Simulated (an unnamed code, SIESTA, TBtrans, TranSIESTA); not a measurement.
# Al chain with an N atom on top of one atom: electron transport, part 3 of 4

Aim: how much does the transmission of Al chain with an N atom on top of one atom hang on the level of theory? The current runs along the third cell vector; the first and last atoms are layers of the leads.

SIESTA 5.4.2, TranSIESTA 5.4.2, TBtrans 5.4.2 and the unnamed code; PBE, numerical atomic orbitals (DZP), PseudoDojo norm-conserving files converted to PSML; other levels are named step by step (the session's first sound run).

So far, transmission at the Fermi level: step 4 (transmission at zero bias, case PBE, DZP) 0.936; step 5 (unnamed code, PBE, case plane waves) 1.03. Also open channels of the lead: step 4 2.00.

## 7. Transmission at zero bias, case energy shift 0.02 Ry

This step: PBE, numerical atomic orbitals (DZP), PseudoDojo norm-conserving files converted to PSML; open system by non-equilibrium Green functions (TBtrans 5.4.2).

The input, TBT.fdf:

```
TS.Voltage 0 eV
%block TBT.k
  1 0 0 0.0
  0 1 0 0.0
  0 0 1 0.0
%endblock TBT.k
%block TBT.Contour.line
  from -2.0125 eV to 2.0125 eV
  delta 0.025 eV
  method mid-rule
%endblock TBT.Contour.line
TBT.T.Bulk true
TBT.DOS.Gf true
TBT.T.Eig 3
TBT.Elecs.Eta 0.0001 eV
TBT.DOS.A true
TBT.Current.Orb true
%include DEV.fdf
```

The run is started by

```console
$ OMP_NUM_THREADS=1 mpirun -n 2 tbtrans TBT.fdf > short.tbt0.out
```

Output:

```text
[set-up: chosen lines alone; mixer, timer, moment and ruler lines and repeats of a warning are left out throughout]
                           *  WELCOME TO TBtrans  *
reinit: Reading from file TBT.fdf
reinit: System Label: DEV
tbt: Number of transport k-points = 1
tbt: Electronic temperature (reference)             =  300.0000 K
tbt: No applied bias
tbt:           >> Electrodes <<
tbt: >> Left
tbt:   Chemical shift                               =    0.000000 eV
tbt:   Electronic temperature                       =  300.000000 K
[...]
tbt:   Chemical shift                               =    0.000000 eV
tbt:   Electronic temperature                       =  300.000000 K
tbt:   Electrode self-energy imaginary Eta          =  0.1000E-03 eV
ts:              >> TBtrans contour <<
 Left principal cell is perfect!
 Right principal cell is perfect!
Region (6): [A]-device
  [ 5 -- 10 ]
  [ 1 -- 4 ]
  [ 5 -- 7 ]
  [ 11 -- 14 ]
Region (3): [TRI] device region
tbt: Estimated file size of DEV.TBT.nc: 3.397 MB
[...]
Currents (ensure entire Fermi function window):
Left -> Right, V [V] / I [A]:  0.00000     V /  0.00000     A
Left -> Right, V [V] / P [W]:  0.00000     V /  0.00000     W
```

One spin; set to 0 where a lead has no channel. Table of transmission by energy, zero at the Fermi level:

energy (eV), transmission and a bar:
```
   -2.000       0.41 #########
   -1.800       0.29 ######
   -1.600       0.16 ###
   -1.400       0.05 #
   -1.200       0.00 
   -1.000       0.00 
   -0.800       0.00 
   -0.600       0.00 
   -0.400       0.00 
   -0.375       1.00 ######################
   -0.200       0.92 ####################
   -0.125       0.94 ####################
    0.000       0.92 ####################
    0.200       0.84 ##################
    0.400       0.78 #################
    0.600       0.76 ################
    0.800       0.87 ###################
    1.000       1.13 ########################
    1.200       1.20 ##########################
    1.400       1.23 ###########################
    1.600       1.27 ###########################
    1.800       1.32 #############################
    2.000       1.39 ##############################
```

The conductance is 0.916 G0, 2.0 % under that of the case PBE, DZP. The largest eigenchannels at the Fermi level pass 0.79 and 0.13.

## 8. The junction at zero bias, case basis TZP

This step: PBE, numerical atomic orbitals (TZP), PseudoDojo norm-conserving files converted to PSML; open system by non-equilibrium Green functions (TranSIESTA 5.4.2).

Changed here: basis TZP. A smaller basis is cheaper as a rule and a larger one more complete; the conductance shows what that is worth. The electrode was run again at this level first.

The input, DEV.fdf:

```
SystemLabel DEV
NumberOfAtoms 14
NumberOfSpecies 2
%block ChemicalSpeciesLabel
  1 13 Al
  2 7 N
%endblock ChemicalSpeciesLabel
LatticeConstant 1.0 Ang
%block LatticeVectors
  9.000000 0.000000 0.000000
  0.000000 9.000000 0.000000
  0.000000 0.000000 31.200000
%endblock LatticeVectors
AtomicCoordinatesFormat Ang
%block AtomicCoordinatesAndAtomicSpecies
  4.500000 4.500000 1.200000 1
  4.500000 4.500000 3.600000 1
  4.500000 4.500000 6.000000 1
  4.500000 4.500000 8.400000 1
  4.500000 4.500000 10.800000 1
  4.500000 4.500000 13.200000 1
  4.500000 4.500000 15.600000 1
  6.131300 4.500000 15.600000 2
  4.500000 4.500000 18.000000 1
  4.500000 4.500000 20.400000 1
  4.500000 4.500000 22.800000 1
  4.500000 4.500000 25.200000 1
  4.500000 4.500000 27.600000 1
  4.500000 4.500000 30.000000 1
%endblock AtomicCoordinatesAndAtomicSpecies
XC.Functional GGA
XC.Authors PBE
PAO.BasisSize TZP
PAO.EnergyShift 0.01 Ry
PAO.SplitNorm 0.15
Mesh.Cutoff 300 Ry
ElectronicTemperature 300 K
Spin non-polarized
MaxSCFIterations 200
SCF.MustConverge true
SCF.DM.Tolerance 0.002
SCF.H.Tolerance 0.03 eV
TS.SCF.DM.Tolerance 0.0001
TS.SCF.H.Tolerance 2.205e-04 Ry
SCF.Mixer.Method Pulay
SCF.Mixer.Weight 0.1
SCF.Mixer.History 10
WriteMullikenPop 1
%block kgrid.MonkhorstPack
  1 0 0 0.0
  0 1 0 0.0
  0 0 5 0.0
%endblock kgrid.MonkhorstPack
%block TS.Elecs
  Left
  Right
%endblock TS.Elecs
%block TS.Elec.Left
  HS ELEC.TSHS
  DM-init bulk
  chemical-potential Left
  semi-inf-direction -A3
  electrode-position 1
  bulk true
  Eta 0.0001 eV
  Out-of-core true
  tbt.Out-of-core false
%endblock TS.Elec.Left
%block TS.Elec.Right
  HS ELEC.TSHS
  DM-init bulk
  chemical-potential Right
  semi-inf-direction +A3
  electrode-position end -1
  bulk true
  Eta 0.0001 eV
  Out-of-core true
  tbt.Out-of-core false
%endblock TS.Elec.Right
%block TS.ChemPots
  Left
  Right
%endblock TS.ChemPots
%block TS.ChemPot.Left
  mu V/2
  contour.eq
    begin
      C-Left
      T-Left
    end
%endblock TS.ChemPot.Left
%block TS.Contour.C-Left
  part circle
  from -40.0 eV + V/2 to -10 kT + V/2
  points 25
  method g-legendre
%endblock TS.Contour.C-Left
%block TS.Contour.T-Left
  part tail
  from prev to inf
  points 10
  method g-fermi
%endblock TS.Contour.T-Left
%block TS.ChemPot.Right
  mu -V/2
  contour.eq
    begin
      C-Right
      T-Right
    end
%endblock TS.ChemPot.Right
%block TS.Contour.C-Right
  part circle
  from -40.0 eV - V/2 to -10 kT - V/2
  points 25
  method g-legendre
%endblock TS.Contour.C-Right
%block TS.Contour.T-Right
  part tail
  from prev to inf
  points 10
  method g-fermi
%endblock TS.Contour.T-Right
TS.Elecs.Neglect.Principal true
TS.Contours.Eq.Pole 2.5 eV
%block TS.Contours.nEq
  neq
%endblock TS.Contours.nEq
%block TS.Contour.nEq.neq
  part line
  from -|V|/2 - 5 kT to |V|/2 + 5 kT
  delta 0.02 eV
  method mid-rule
%endblock TS.Contour.nEq.neq
SaveElectrostaticPotential true
DM.UseSaveDM true
SolutionMethod transiesta
TS.Voltage 0 eV
TS.SCF.dQ.Converge false
TS.Contours.nEq.Eta 0.005 eV
```

The run is started by

```console
$ OMP_NUM_THREADS=1 mpirun -n 2 siesta DEV.fdf > tzp.scf0.out
```

Output:

```text
[...]
initatomlists: Number of atoms, orbitals, and projectors:     14   238   242
siesta: k-grid: Number of k-points = 3
ts: Voltage                                         =    0.0000 Volts
Attempting to read DM, EDM from TSDE file... Failed...
Attempting to read DM from file... Failed...
InitMesh: MESH = 96 x 96 x 360 = 3317760
[...]
iscf     Eharris(eV)        E_KS(eV)     FreeEng(eV)     dDmax    Ef(eV) dHmax(eV)
[...]
ts-scf:   11    -1316.099729    -1316.085268    -1316.085268  0.000561 -4.027892  0.016512
[...]
ts-q:    18.690    10.709     1.305    10.709     1.305  0.847E-02
ts-scf:   14    -1316.055906    -1316.056837    -1316.056837  0.000017 -4.027892  0.000033
[...]
SCF Convergence by DM+H criterion
max |DM_out - DM_in|         :     0.0000170963
max |H_out - H_in|      (eV) :     0.0000327501
     Q(TS) - Q(dev)          :     0.0084686526
SCF cycle converged after 14 iterations
Total charge                  [Q]  :     44.00847
Excess charge                [dQ]  :  8.46865E-03
siesta:         Total =   -1070.948919
siesta:         Fermi =      -4.027892
dhscf: Vacuum level (max, mean) =    1.065211    0.001189 eV
Job completed
```

The open region is not held to a fixed charge; it ends 0.0085 electron over neutrality, which is small. The largest force on an atom between the electrode layers and over 3 Å from them is 5.4 eV/Å, so this geometry lies far from its minimum at this level.

## 9. T(E) at 0 V, case basis TZP

This step: PBE, numerical atomic orbitals (TZP), PseudoDojo norm-conserving files converted to PSML; open system by non-equilibrium Green functions (TBtrans 5.4.2).

TBT.fdf is that of step 7.

The run is started by

```console
$ OMP_NUM_THREADS=1 mpirun -n 2 tbtrans TBT.fdf > tzp.tbt0.out
```

Output:

```text
[set-up: chosen lines alone; mixer, timer, moment and ruler lines and repeats of a warning are left out throughout]
                           *  WELCOME TO TBtrans  *
reinit: Reading from file TBT.fdf
reinit: System Label: DEV
tbt: Number of transport k-points = 1
tbt: Electronic temperature (reference)             =  300.0000 K
tbt: No applied bias
tbt:           >> Electrodes <<
tbt: >> Left
tbt:   Chemical shift                               =    0.000000 eV
tbt:   Electronic temperature                       =  300.000000 K
[...]
tbt:   Chemical shift                               =    0.000000 eV
tbt:   Electronic temperature                       =  300.000000 K
tbt:   Electrode self-energy imaginary Eta          =  0.1000E-03 eV
ts:              >> TBtrans contour <<
 Left principal cell is perfect!
 Right principal cell is perfect!
Region (6): [A]-device
  [ 5 -- 10 ]
  [ 1 -- 4 ]
  [ 5 -- 9 ]
  [ 11 -- 14 ]
  [ 6 -- 10 ]
Region (2): [TRI] device region
tbt: Estimated file size of DEV.TBT.nc: 6.043 MB
[...]
Currents (ensure entire Fermi function window):
Left -> Right, V [V] / I [A]:  0.00000     V /  0.00000     A
Left -> Right, V [V] / P [W]:  0.00000     V /  0.00000     W
```

One spin; set to 0 where a lead has no channel. Transmission against energy, zero at the Fermi level:

energy (eV), transmission and a bar:
```
   -2.000       0.43 #########
   -1.800       0.31 ######
   -1.600       0.18 ####
   -1.400       0.06 #
   -1.200       0.00 
   -1.000       0.00 
   -0.800       0.00 
   -0.600       0.00 
   -0.400       0.00 
   -0.200       1.00 #####################
    0.000       0.94 ####################
    0.200       0.85 ##################
    0.400       0.77 ################
    0.600       0.75 ################
    0.800       0.84 ##################
    1.000       1.13 ########################
    1.200       1.21 #########################
    1.400       1.26 ##########################
    1.600       1.30 ###########################
    1.800       1.36 ############################
    2.000       1.44 ##############################
```

The conductance is 0.942 G0, 0.70 % over that of the case PBE, DZP. The largest eigenchannels at the Fermi level pass 0.82 and 0.12.

## 10. The junction at zero bias, case functional LDA

This step: LDA, numerical atomic orbitals (DZP), PseudoDojo norm-conserving files converted to PSML; open system by non-equilibrium Green functions (TranSIESTA 5.4.2).

Changed here: functional LDA. The functional moves the levels of the channel against the Fermi level. The electrode was run again at this level first.

DEV.fdf: that of step 8 with these lines changed.

```diff
@@ -30,5 +30,5 @@
 %endblock AtomicCoordinatesAndAtomicSpecies
-XC.Functional GGA
-XC.Authors PBE
-PAO.BasisSize TZP
+XC.Functional LDA
+XC.Authors PW92
+PAO.BasisSize DZP
 PAO.EnergyShift 0.01 Ry
```

The run is started by

```console
$ OMP_NUM_THREADS=1 mpirun -n 2 siesta DEV.fdf > lda.scf0.out
```

Output:

```text
[...]
initatomlists: Number of atoms, orbitals, and projectors:     14   182   242
siesta: k-grid: Number of k-points = 3
ts: Voltage                                         =    0.0000 Volts
Attempting to read DM, EDM from TSDE file... Failed...
Attempting to read DM from file... Failed...
InitMesh: MESH = 96 x 96 x 360 = 3317760
[...]
iscf     Eharris(eV)        E_KS(eV)     FreeEng(eV)     dDmax    Ef(eV) dHmax(eV)
[...]
ts-scf:   10    -1339.967960    -1339.900223    -1339.900223  0.001440 -4.118869  0.014695
[...]
ts-q:    18.699    10.715     1.298    10.715     1.298  0.956E-02
ts-scf:   13    -1339.880447    -1339.879066    -1339.879066  0.000036 -4.118869  0.000099
[...]
SCF Convergence by DM+H criterion
max |DM_out - DM_in|         :     0.0000356473
max |H_out - H_in|      (eV) :     0.0000990486
     Q(TS) - Q(dev)          :     0.0095562915
SCF cycle converged after 13 iterations
Total charge                  [Q]  :     44.00956
Excess charge                [dQ]  :  9.55629E-03
siesta:         Total =   -1083.298183
siesta:         Fermi =      -4.118869
dhscf: Vacuum level (max, mean) =    1.094595    0.006552 eV
Job completed
```

The open region is not held to a fixed charge; it ends 0.0096 electron over neutrality, which is small. The largest force on an atom between the electrode layers and over 3 Å from them is 4.6 eV/Å, so this geometry lies far from its minimum at this level.

## 11. T(E) at 0 V, case functional LDA

This step: LDA, numerical atomic orbitals (DZP), PseudoDojo norm-conserving files converted to PSML; open system by non-equilibrium Green functions (TBtrans 5.4.2).

TBT.fdf is that of step 9.

The run is started by

```console
$ OMP_NUM_THREADS=1 mpirun -n 2 tbtrans TBT.fdf > lda.tbt0.out
```

Output:

```text
[set-up: chosen lines alone; mixer, timer, moment and ruler lines and repeats of a warning are left out throughout]
                           *  WELCOME TO TBtrans  *
reinit: Reading from file TBT.fdf
reinit: System Label: DEV
tbt: Number of transport k-points = 1
tbt: Electronic temperature (reference)             =  300.0000 K
tbt: No applied bias
tbt:           >> Electrodes <<
tbt: >> Left
tbt:   Chemical shift                               =    0.000000 eV
tbt:   Electronic temperature                       =  300.000000 K
[...]
tbt:   Electronic temperature                       =  300.000000 K
tbt:   Electrode self-energy imaginary Eta          =  0.1000E-03 eV
ts:              >> TBtrans contour <<
 Left principal cell is perfect!
 Right principal cell is perfect!
Region (6): [A]-device
  [ 5 -- 10 ]
  [ 1 -- 4 ]
  [ 5 -- 9 ]
  [ 11 -- 14 ]
  [ 6 -- 10 ]
Region (2): [TRI] device region
tbt: Estimated file size of DEV.TBT.nc: 3.687 MB
[...]
Currents (ensure entire Fermi function window):
Left -> Right, V [V] / I [A]:  0.00000     V /  0.00000     A
Left -> Right, V [V] / P [W]:  0.00000     V /  0.00000     W
```

One spin; set to 0 where a lead has no channel. The transmission by energy, zero at the Fermi level:

```csv
energy (eV),transmission
-2.000,0.424
-1.900,0.363
-1.800,0.298
-1.700,0.232
-1.600,0.168
-1.500,0.107
-1.400,0.0537
-1.300,0.00956
-1.200,0
-1.100,0
-1.000,0
-0.900,0
-0.800,0
-0.700,0
-0.600,0
-0.500,0
-0.400,0
-0.300,0.982
-0.225,0.995
-0.200,0.994
-0.100,0.973
0.000,0.934
0.100,0.888
0.200,0.844
0.300,0.807
0.400,0.781
0.500,0.770
0.600,0.781
0.700,0.832
0.800,0.981
0.900,1.12
1.000,1.17
1.100,1.21
1.200,1.23
1.300,1.25
1.400,1.27
1.500,1.28
1.600,1.30
1.700,1.33
1.800,1.36
1.900,1.39
2.000,1.44
```

The conductance is 0.933 G0, within 0.5 % of that of the case PBE, DZP. The largest eigenchannels at the Fermi level pass 0.81 and 0.12.

## 12. The junction at zero bias, case basis DZ

This step: PBE, numerical atomic orbitals (DZ), PseudoDojo norm-conserving files converted to PSML; open system by non-equilibrium Green functions (TranSIESTA 5.4.2).

Changed here: basis DZ. A smaller basis is cheaper as a rule and a larger one more complete; the conductance shows what that is worth. The electrode was run again at this level first.

DEV.fdf: that of step 10 with these lines changed.

```diff
@@ -30,5 +30,5 @@
 %endblock AtomicCoordinatesAndAtomicSpecies
-XC.Functional LDA
-XC.Authors PW92
-PAO.BasisSize DZP
+XC.Functional GGA
+XC.Authors PBE
+PAO.BasisSize DZ
 PAO.EnergyShift 0.01 Ry
```

The run is started by

```console
$ OMP_NUM_THREADS=1 mpirun -n 2 siesta DEV.fdf > dz.scf0.out
```

Output:

```text
[...]
initatomlists: Number of atoms, orbitals, and projectors:     14   112   242
siesta: k-grid: Number of k-points = 3
ts: Voltage                                         =    0.0000 Volts
Attempting to read DM, EDM from TSDE file... Failed...
Attempting to read DM from file... Failed...
InitMesh: MESH = 96 x 96 x 360 = 3317760
[...]
iscf     Eharris(eV)        E_KS(eV)     FreeEng(eV)     dDmax    Ef(eV) dHmax(eV)
[...]
ts-scf:   10    -1315.067879    -1315.082350    -1315.082350  0.000732 -3.993603  0.010687
[...]
ts-q:    18.810    10.822     1.189    10.822     1.189  0.103E-01
ts-scf:   13    -1315.065155    -1315.063628    -1315.063628  0.000063 -3.993603  0.000038
[...]
SCF Convergence by DM+H criterion
max |DM_out - DM_in|         :     0.0000632800
max |H_out - H_in|      (eV) :     0.0000379057
     Q(TS) - Q(dev)          :     0.0103135177
SCF cycle converged after 13 iterations
Total charge                  [Q]  :     44.01031
Excess charge                [dQ]  :  1.03135E-02
siesta:         Total =   -1069.269141
siesta:         Fermi =      -3.993603
dhscf: Vacuum level (max, mean) =    1.268205    0.005755 eV
Job completed
```

The open region is not held to a fixed charge; it ends 0.010 electron over neutrality, which is small. The largest force on an atom between the electrode layers and over 3 Å from them is 6.6 eV/Å, so this geometry lies far from its minimum at this level.

[end of part 3 of 4]

[Logs are printed without paths, hosts, clocks, repeated set-up lines and the standing remarks that a program may print on its own settings, such as how far it seeks lower states.]

[Hosts, paths, dates, database ids (printed as entryN), source tags and the programs' standing remarks are cut or masked in the printed files.]

[The hand estimate by Mott's formula is printed only where it lies within 25 % of the full integral.]
